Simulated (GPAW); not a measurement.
# Work function of Bi2Te2S quintuple layer monolayer at several levels

Wanted: work functions and dipole of Bi2Te2S quintuple layer monolayer, with the cost of each level. Where a layer proves gapped, the work function hangs on where the smearing puts the Fermi level, and the band edges take its place.

Method: GPAW, PAW setups; layer in a repeated cell with vacuum, relaxation of atoms and in-plane cell, in the first sound run; inputs show where later runs differ, in GPAW 26.7.0.

Most raw output is cut from this account.

### Step 1. The structure

The cell holds 5 atoms: 2 Te, 2 Bi and 1 S. Its edges and angles: a = 4.250 Å, b = 4.250 Å, c = 21.200 Å, α = 90.0°, β = 90.0°, γ = 120.0°. Vacuum lies along c.

### Step 2. Relaxation

The atoms are relaxed first, since the surface dipole, and with it the work function, follows the positions of the outer layers.

run.py

```python
import json
import numpy as np
from ase import Atoms
from ase.filters import FrechetCellFilter
from ase.optimize import BFGS
from gpaw import GPAW, PW

slab = Atoms(
    ['Te', 'Bi', 'S', 'Bi', 'Te'],
    positions=[
        [-0.00000, 2.45374, 7.00000],
        [2.12500, 1.22687, 8.65000],
        [0.00000, 0.00000, 10.60000],
        [-0.00000, 2.45374, 12.55000],
        [2.12500, 1.22687, 14.20000]],
    cell=[[4.25, 0.0, 0.0], [-2.125, 3.68061, 0.0], [0.0, 0.0, 21.2]],
    pbc=[True, True, True])

slab.calc = GPAW(mode=PW(600), xc='PBE', kpts={'size': (9, 9, 1), 'gamma': True},
                 occupations={'name': 'fermi-dirac', 'width': 0.05}, nbands='160%',
                 convergence={'density': 1e-05}, maxiter=200,
                 symmetry={'tolerance': 1e-3}, txt='slab.txt')
result = {}
# The in-plane cell is free; stress needs a cell that repeats along all three vectors
path = []
opt = BFGS(FrechetCellFilter(slab, mask=[1, 1, 0, 0, 0, 1]), maxstep=0.2)
opt.attach(lambda: path.append((slab.get_potential_energy(), slab.positions.tolist(), slab.get_forces().tolist())))
result['relaxed'] = bool(opt.run(fmax=0.02, steps=45))
result['path'] = path
result['cell'] = slab.cell.tolist()
print('in-plane lattice', slab.cell.cellpar().round(4)[[0, 1, 5]])
energy = slab.get_potential_energy()
fermi = slab.calc.get_fermi_level()
v = slab.calc.get_electrostatic_potential().mean((0, 1)) - fermi
n = slab.calc.get_pseudo_density().mean((0, 1))
L = slab.cell[2, 2]
z = np.arange(len(v)) * L / len(v)
low, high = slab.positions[:, 2].min(), slab.positions[:, 2].max()
below, above = np.interp([low - 4.8, high + 4.8], z, v)
slopes = [np.interp(x, z, np.gradient(v, z)) for x in (low - 4.8, high + 4.8)]
eps = np.array([[slab.calc.get_eigenvalues(k, s) for k in range(len(slab.calc.get_ibz_k_points()))]
                for s in range(slab.calc.get_number_of_spins())]) - fermi
top, bottom = eps[eps < 0].max(), eps[eps > 0].min()
dipole = slab.get_dipole_moment()[2]
print(f'energy {energy:.4f} eV, Fermi level {fermi:.4f} eV, dipole {dipole:.5f} e A')
print(f'potential 4.8 A off the faces, from the Fermi level: lower {below:.4f} eV, upper {above:.4f} eV')
print(f'slope of the potential there: lower {slopes[0]:.5f}, upper {slopes[1]:.5f} eV/A')
print(f'nearest levels on the mesh: {top:.4f} and {bottom:.4f} eV')
print('magnetic moment', round(slab.get_magnetic_moment(), 3))
result.update(energy=energy, fermi=fermi, dipole=dipole, below=below, above=above, slopes=slopes, edges=[top, bottom],
              z=z.tolist(), v=v.tolist(), n=n.tolist(), positions=slab.positions.tolist(),
              forces=slab.get_forces(apply_constraint=False).tolist(), moments=slab.get_magnetic_moments().tolist())
json.dump(result, open('result.json', 'w'))
```

On the command line:

```sh
OMP_NUM_THREADS=1 OPENBLAS_NUM_THREADS=1 python run.py
```

The job ended after 15 min (1 thread of Intel Xeon at 2.60GHz (Ice Lake), shared host; peak memory 0.7 GiB).

This step gave:

- dipole along the normal: -6.26e-4 e·Å
- levels nearest the Fermi level on the mesh: -0.5658, 0.4148 eV from the Fermi level

The electrostatic potential energy of an electron (without an applied field's), less the Fermi level, planar mean by z:

| z (Å) | electrostatic potential energy of an electron (without an applied field's), less the Fermi level, planar mean (eV) |
| --- | --- |
| 0.0 | 4.97 |
| 0.5 | 4.97 |
| 1.0 | 4.97 |
| 1.5 | 4.97 |
| 2.0 | 4.97 |
| 2.5 | 4.97 |
| 3.0 | 4.97 |
| 3.5 | 4.97 |
| 4.0 | 4.96 |
| 4.5 | 4.93 |
| 5.0 | 4.83 |
| 5.5 | 4.39 |
| 6.0 | 2.65 |
| 6.5 | -3.39 |
| 7.0 | -12.5 |
| 7.5 | -7.16 |
| 8.0 | -3.28 |
| 8.5 | -9.75 |
| 9.0 | -12.5 |
| 9.5 | -3.64 |
| 10.0 | -1.35 |
| 10.5 | -8.24 |
| 11.0 | -3.44 |
| 11.5 | -1.50 |
| 12.0 | -9.12 |
| 12.5 | -12.8 |
| 13.0 | -4.83 |
| 13.5 | -4.32 |
| 14.0 | -12.0 |
| 14.5 | -7.58 |
| 15.0 | 1.00 |
| 15.5 | 3.95 |
| 16.0 | 4.72 |
| 16.5 | 4.91 |
| 17.0 | 4.95 |
| 17.5 | 4.97 |
| 18.0 | 4.97 |
| 18.5 | 4.97 |
| 19.0 | 4.97 |
| 19.5 | 4.97 |
| 20.0 | 4.97 |
| 20.5 | 4.97 |
| 21.0 | 4.97 |

The pseudo valence density, planar mean oscillates, so the rows of the table below give means over windows of 2.3 Å about each position, cut where the curve ends. Its maxima inside the range that stand out by 2 % of the span (Å: e/Å³): 6.5: 0.209, 8.8: 0.929, 10.2: 0.274, 11.0: 0.274, 12.4: 0.929, 14.7: 0.209. Its minima: 7.1: 0.0812, 9.7: 0.232, 10.6: 0.237, 11.5: 0.232, 14.1: 0.0812.

Pseudo valence density, planar mean against z; means over each step:

| z (Å) | pseudo valence density, planar mean (e/Å³) |
| --- | --- |
| 1.15 | 0 |
| 3.45 | 3.2e-4 |
| 5.75 | 0.0781 |
| 8.05 | 0.407 |
| 10.35 | 0.270 |
| 12.65 | 0.452 |
| 14.95 | 0.105 |
| 17.25 | 0.00131 |
| 19.55 | 2.1e-6 |

The relaxation lowered the energy of the cell by 0.269 eV (energies extrapolated to zero smearing; the optimiser's log prints free energies). The largest force left on a free atom is 0.0018 eV/Å.

### Step 3. The slab's potential

With the geometry fixed, the planar mean of the potential gives the vacuum level on each side.

This step: GPAW, PAW setups; slab in vacuum (GPAW 26.7.0).

The cell differs from the one that the last finished run ended in (c 21.200 → 21.082 Å).

Edit run.py of step 2 so:

```diff
@@ -3,4 +3,2 @@
 from ase import Atoms
-from ase.filters import FrechetCellFilter
-from ase.optimize import BFGS
 from gpaw import GPAW, PW
@@ -10,23 +8,16 @@
     positions=[
-        [-0.00000, 2.45374, 7.00000],
-        [2.12500, 1.22687, 8.65000],
-        [0.00000, 0.00000, 10.60000],
-        [-0.00000, 2.45374, 12.55000],
-        [2.12500, 1.22687, 14.20000]],
-    cell=[[4.25, 0.0, 0.0], [-2.125, 3.68061, 0.0], [0.0, 0.0, 21.2]],
-    pbc=[True, True, True])
+        [0.00000, 2.47366, 7.00000],
+        [2.14225, 1.23683, 8.78533],
+        [0.00000, 0.00000, 10.54106],
+        [-0.00000, 2.47366, 12.29678],
+        [2.14225, 1.23683, 14.08211]],
+    cell=[[4.2845, -0.0, 0.0], [-2.14225, 3.71048, 0.0], [0.0, 0.0, 21.0821]],
+    pbc=[True, True, False])
 
-slab.calc = GPAW(mode=PW(600), xc='PBE', kpts={'size': (9, 9, 1), 'gamma': True},
+slab.calc = GPAW(mode=PW(400), xc='PBE', kpts={'size': (9, 9, 1), 'gamma': True},
                  occupations={'name': 'fermi-dirac', 'width': 0.05}, nbands='160%',
                  convergence={'density': 1e-05}, maxiter=200,
+                 poissonsolver={'dipolelayer': 'xy'},
                  symmetry={'tolerance': 1e-3}, txt='slab.txt')
 result = {}
-# The in-plane cell is free; stress needs a cell that repeats along all three vectors
-path = []
-opt = BFGS(FrechetCellFilter(slab, mask=[1, 1, 0, 0, 0, 1]), maxstep=0.2)
-opt.attach(lambda: path.append((slab.get_potential_energy(), slab.positions.tolist(), slab.get_forces().tolist())))
-result['relaxed'] = bool(opt.run(fmax=0.02, steps=45))
-result['path'] = path
-result['cell'] = slab.cell.tolist()
-print('in-plane lattice', slab.cell.cellpar().round(4)[[0, 1, 5]])
 energy = slab.get_potential_energy()
```

Wall time 38 s (1 thread); peak memory 0.26 GiB.

This step gave:

- dipole along the normal: -2.50e-4 e·Å
- levels nearest the Fermi level on the mesh: -0.5661, 0.4154 eV from the Fermi level
- upper work function: 4.968 eV
- lower work function: 4.970 eV
- upper ionisation energy: 5.534 eV

The electrostatic potential energy of an electron (without an applied field's), less the Fermi level, planar mean by z:

| z (Å) | electrostatic potential energy of an electron (without an applied field's), less the Fermi level, planar mean (eV) |
| --- | --- |
| 0.0 | 4.97 |
| 0.5 | 4.97 |
| 1.0 | 4.97 |
| 1.5 | 4.97 |
| 2.0 | 4.97 |
| 2.5 | 4.97 |
| 3.0 | 4.97 |
| 3.5 | 4.97 |
| 4.0 | 4.96 |
| 4.5 | 4.93 |
| 5.0 | 4.80 |
| 5.5 | 4.28 |
| 6.0 | 2.24 |
| 6.5 | -4.56 |
| 7.0 | -12.7 |
| 7.5 | -6.20 |
| 8.0 | -3.57 |
| 8.5 | -10.8 |
| 9.0 | -11.7 |
| 9.5 | -2.87 |
| 10.0 | -1.76 |
| 10.5 | -8.60 |
| 11.0 | -2.66 |
| 11.5 | -1.96 |
| 12.0 | -10.2 |
| 12.5 | -12.1 |
| 13.0 | -4.19 |
| 13.5 | -5.05 |
| 14.0 | -12.5 |
| 14.5 | -6.29 |
| 15.0 | 1.55 |
| 15.5 | 4.10 |
| 16.0 | 4.75 |
| 16.5 | 4.92 |
| 17.0 | 4.95 |
| 17.5 | 4.96 |
| 18.0 | 4.97 |
| 18.5 | 4.97 |
| 19.0 | 4.97 |
| 19.5 | 4.97 |
| 20.0 | 4.97 |
| 20.5 | 4.97 |

The pseudo valence density, planar mean oscillates, so the rows of the table below give means over windows of 2.37 Å about each position, cut where the curve ends. Its maxima inside the range that stand out by 2 % of the span (Å: e/Å³): 6.5: 0.208, 8.8: 0.922, 10.1: 0.269, 11.0: 0.269, 12.3: 0.922, 14.6: 0.208. Its minima: 6.9: 0.0959, 9.7: 0.231, 10.5: 0.237, 11.4: 0.231, 14.2: 0.0959.

The pseudo valence density, planar mean by z; means over each step:

z (Å), pseudo valence density, planar mean (e/Å³) and a bar:
```
     1.19      0.000 
     3.56      0.001 
     5.93      0.087 ######
     8.29      0.437 ##############################
    10.67      0.261 ##################
    13.04      0.412 ############################
    15.41      0.076 #####
    17.77      0.000 
    20.14      0.000
```

The layer is gapped, so the Fermi level lies somewhere inside the gap, set by smearing and numerics, and these work functions are no property of the material; the band edges below the vacuum level are. The potential is flat to 1.5e-4 eV/Å where it is read, so the vacuum is wide enough.

### Step 4. OptPBE vdW: xc = "optPBE-vdW"

The same geometry under optPBE-vdW, to see how far the functional moves the levels against the vacuum (the van der Waals functionals take revPBE setups).

Edit run.py of step 3 so:

```diff
@@ -16,3 +16,3 @@
 
-slab.calc = GPAW(mode=PW(400), xc='PBE', kpts={'size': (9, 9, 1), 'gamma': True},
+slab.calc = GPAW(mode=PW(400), xc='optPBE-vdW', kpts={'size': (9, 9, 1), 'gamma': True},
                  occupations={'name': 'fermi-dirac', 'width': 0.05}, nbands='160%',
```

The job ended after 65 s (1 thread; peak memory 0.46 GiB).

This step gave:

| Item | Value |
| --- | --- |
| dipole along the normal | -2.48e-4 e·Å |
| levels nearest the Fermi level on the mesh | -0.5814, 0.4332 eV from the Fermi level |
| upper work function | 5.151 eV |
| lower work function | 5.153 eV |
| upper ionisation energy | 5.732 eV |

The electrostatic potential energy of an electron (without an applied field's), less the Fermi level, planar mean by z:

z (Å), electrostatic potential energy of an electron (without an applied field's), less the Fermi level, planar mean (eV) and a bar from the least value:
```
      0.0        5.2 ##############################
      0.5        5.2 ##############################
      1.0        5.2 ##############################
      1.5        5.2 ##############################
      2.0        5.2 ##############################
      2.5        5.2 ##############################
      3.0        5.2 ##############################
      3.5        5.1 ##############################
      4.0        5.1 ##############################
      4.5        5.1 ##############################
      5.0        5.0 ##############################
      5.5        4.4 #############################
      6.0        2.3 #########################
      6.5       -4.5 ##############
      7.0      -12.7 
      7.5       -6.2 ###########
      8.0       -3.6 ###############
      8.5      -10.9 ###
      9.0      -11.7 ##
      9.5       -2.9 ################
     10.0       -1.8 ##################
     10.5       -8.6 #######
     11.0       -2.7 #################
     11.5       -2.0 ##################
     12.0      -10.3 ####
     12.5      -12.1 #
     13.0       -4.2 ##############
     13.5       -5.1 #############
     14.0      -12.5 
     14.5       -6.3 ###########
     15.0        1.6 ########################
     15.5        4.2 ############################
     16.0        4.9 ##############################
     16.5        5.1 ##############################
     17.0        5.1 ##############################
     17.5        5.1 ##############################
     18.0        5.1 ##############################
     18.5        5.2 ##############################
     19.0        5.2 ##############################
     19.5        5.2 ##############################
     20.0        5.2 ##############################
     20.5        5.2 ##############################
```

Table of pseudo valence density, planar mean by z:

| z (Å) | pseudo valence density, planar mean (e/Å³) |
| --- | --- |
| 0.00 | 1.1e-6 |
| 0.65 | 0 |
| 1.08 | 0 |
| 1.72 | 2.3e-6 |
| 2.15 | 4.9e-6 |
| 2.80 | 2.1e-5 |
| 3.44 | 1.3e-4 |
| 3.87 | 3.9e-4 |
| 4.52 | 0.00211 |
| 5.16 | 0.0119 |
| 5.59 | 0.0378 |
| 6.24 | 0.166 |
| 6.67 | 0.179 |
| 7.31 | 0.202 |
| 7.96 | 0.267 |
| 8.39 | 0.495 |
| 9.04 | 0.689 |
| 9.68 | 0.231 |
| 10.11 | 0.270 |
| 10.76 | 0.266 |
| 11.19 | 0.242 |
| 11.83 | 0.398 |
| 12.48 | 0.800 |
| 12.91 | 0.317 |
| 13.55 | 0.262 |
| 14.20 | 0.0960 |
| 14.63 | 0.207 |
| 15.27 | 0.0653 |
| 15.70 | 0.0214 |
| 16.35 | 0.00375 |
| 16.99 | 6.8e-4 |
| 17.43 | 2.2e-4 |
| 18.07 | 4.1e-5 |
| 18.72 | 5.7e-6 |
| 19.15 | 1.1e-6 |
| 19.79 | 1.4e-6 |
| 20.22 | 1.2e-6 |
| 20.87 | 0 |

Force by atom:

| atom | x (eV/Å) | y (eV/Å) | z (eV/Å) | size |
| --- | --- | --- | --- | --- |
| Te1 | 0.000 | 0.000 | -0.207 | 0.207 |
| Bi2 | 0.000 | 0.000 | 0.069 | 0.069 |
| S3 | 0.000 | 0.000 | 0.000 | 0.000 |
| Bi4 | 0.000 | 0.000 | -0.069 | 0.069 |
| Te5 | 0.000 | 0.000 | 0.207 | 0.207 |

The highest filled level lies 0.581 eV under the Fermi level, so the ionisation energy from the upper face is 5.151 + 0.581 = 5.732 eV, against 5.534 eV in the base run.

### Step 5. Self-consistent run: xc = "RPBE"

The same geometry under RPBE, to see how far the functional moves the levels against the vacuum.

Edit run.py of step 4 so:

```diff
@@ -16,3 +16,3 @@
 
-slab.calc = GPAW(mode=PW(400), xc='optPBE-vdW', kpts={'size': (9, 9, 1), 'gamma': True},
+slab.calc = GPAW(mode=PW(400), xc='RPBE', kpts={'size': (9, 9, 1), 'gamma': True},
                  occupations={'name': 'fermi-dirac', 'width': 0.05}, nbands='160%',
```

Wall time 38 s (1 thread); peak memory 0.26 GiB.

Numbers from this step:

```yaml
dipole_along_the_normal: -2.47e-4 e·Å
levels_nearest_the_fermi_level_on_the_mesh: -0.5959, 0.4466 eV from the Fermi level
upper_work_function: 4.855 eV
lower_work_function: 4.858 eV
upper_ionisation_energy: 5.451 eV
```

The electrostatic potential energy of an electron (without an applied field's), less the Fermi level, planar mean by z:

z (Å), electrostatic potential energy of an electron (without an applied field's), less the Fermi level, planar mean (eV) and a bar from the least value:
```
      0.0        4.9 ##############################
      0.5        4.9 ##############################
      1.0        4.9 ##############################
      1.5        4.9 ##############################
      2.0        4.9 ##############################
      2.5        4.9 ##############################
      3.0        4.9 ##############################
      3.5        4.9 ##############################
      4.0        4.8 ##############################
      4.5        4.8 ##############################
      5.0        4.7 ##############################
      5.5        4.2 #############################
      6.0        2.1 #########################
      6.5       -4.7 ##############
      7.0      -12.8 
      7.5       -6.3 ###########
      8.0       -3.7 ###############
      8.5      -11.0 ###
      9.0      -11.8 ##
      9.5       -3.0 #################
     10.0       -1.9 ###################
     10.5       -8.7 #######
     11.0       -2.8 #################
     11.5       -2.1 ##################
     12.0      -10.4 ####
     12.5      -12.2 #
     13.0       -4.3 ##############
     13.5       -5.2 #############
     14.0      -12.6 
     14.5       -6.4 ###########
     15.0        1.4 ########################
     15.5        4.0 #############################
     16.0        4.6 ##############################
     16.5        4.8 ##############################
     17.0        4.8 ##############################
     17.5        4.9 ##############################
     18.0        4.9 ##############################
     18.5        4.9 ##############################
     19.0        4.9 ##############################
     19.5        4.9 ##############################
     20.0        4.9 ##############################
     20.5        4.9 ##############################
```

The highest filled level lies 0.596 eV under the Fermi level, so the ionisation energy from the upper face is 4.855 + 0.596 = 5.451 eV, against 5.534 eV in the base run.

### Step 6. Self-consistent run: xc = "LDA"

The same geometry under LDA, to see how far the functional moves the levels against the vacuum.

Edit run.py of step 5 so:

```diff
@@ -16,3 +16,3 @@
 
-slab.calc = GPAW(mode=PW(400), xc='RPBE', kpts={'size': (9, 9, 1), 'gamma': True},
+slab.calc = GPAW(mode=PW(400), xc='LDA', kpts={'size': (9, 9, 1), 'gamma': True},
                  occupations={'name': 'fermi-dirac', 'width': 0.05}, nbands='160%',
```

The job ended after 37 s (1 thread; peak memory 0.26 GiB).

Numbers from this step:

| Quantity | Value |
| --- | --- |
| dipole along the normal | -2.59e-4 e·Å |
| levels nearest the Fermi level on the mesh | -0.5185, 0.3644 eV from the Fermi level |
| upper work function | 5.245 eV |
| lower work function | 5.248 eV |
| upper ionisation energy | 5.763 eV |

Electrostatic potential energy of an electron (without an applied field's), less the Fermi level, planar mean against z:

| z (Å) | electrostatic potential energy of an electron (without an applied field's), less the Fermi level, planar mean (eV) |
| --- | --- |
| 0.0 | 5.25 |
| 0.5 | 5.25 |
| 1.0 | 5.25 |
| 1.5 | 5.25 |
| 2.0 | 5.25 |
| 2.5 | 5.25 |
| 3.0 | 5.25 |
| 3.5 | 5.25 |
| 4.0 | 5.24 |
| 4.5 | 5.21 |
| 5.0 | 5.08 |
| 5.5 | 4.57 |
| 6.0 | 2.54 |
| 6.5 | -4.24 |
| 7.0 | -12.4 |
| 7.5 | -5.84 |
| 8.0 | -3.18 |
| 8.5 | -10.4 |
| 9.0 | -11.3 |
| 9.5 | -2.48 |
| 10.0 | -1.42 |
| 10.5 | -8.26 |
| 11.0 | -2.32 |
| 11.5 | -1.58 |
| 12.0 | -9.84 |
| 12.5 | -11.7 |
| 13.0 | -3.80 |
| 13.5 | -4.67 |
| 14.0 | -12.2 |
| 14.5 | -5.96 |
| 15.0 | 1.86 |
| 15.5 | 4.39 |
| 16.0 | 5.04 |
| 16.5 | 5.20 |
| 17.0 | 5.23 |
| 17.5 | 5.24 |
| 18.0 | 5.24 |
| 18.5 | 5.24 |
| 19.0 | 5.24 |
| 19.5 | 5.24 |
| 20.0 | 5.24 |
| 20.5 | 5.24 |

The highest filled level lies 0.519 eV under the Fermi level, so the ionisation energy from the upper face is 5.245 + 0.519 = 5.763 eV, against 5.534 eV in the base run.

### Step 7. Self-consistent run: xc = "revPBE"

The same geometry under revPBE, to see how far the functional moves the levels against the vacuum.

Edit run.py of step 6 so:

```diff
@@ -16,3 +16,3 @@
 
-slab.calc = GPAW(mode=PW(400), xc='LDA', kpts={'size': (9, 9, 1), 'gamma': True},
+slab.calc = GPAW(mode=PW(400), xc='revPBE', kpts={'size': (9, 9, 1), 'gamma': True},
                  occupations={'name': 'fermi-dirac', 'width': 0.05}, nbands='160%',
```

It took 38 s on 1 thread; peak memory 0.26 GiB.

Numbers from this step:

```
dipole along the normal                    : -2.48e-4 e·Å
levels nearest the Fermi level on the mesh : -0.5890, 0.4394 eV from the Fermi level
upper work function                        : 4.860 eV
lower work function                        : 4.863 eV
upper ionisation energy                    : 5.449 eV
```

The highest filled level lies 0.589 eV under the Fermi level, so the ionisation energy from the upper face is 4.860 + 0.589 = 5.449 eV, against 5.534 eV in the base run.

[end of part 1 of 2]

[Logs are printed without paths, hosts, clocks, repeated set-up lines and the standing remarks that a program may print on its own settings, such as how far it seeks lower states.]

[Hosts, paths, dates, database ids (printed as entryN), source tags and the programs' standing remarks are cut or masked in the printed files.]
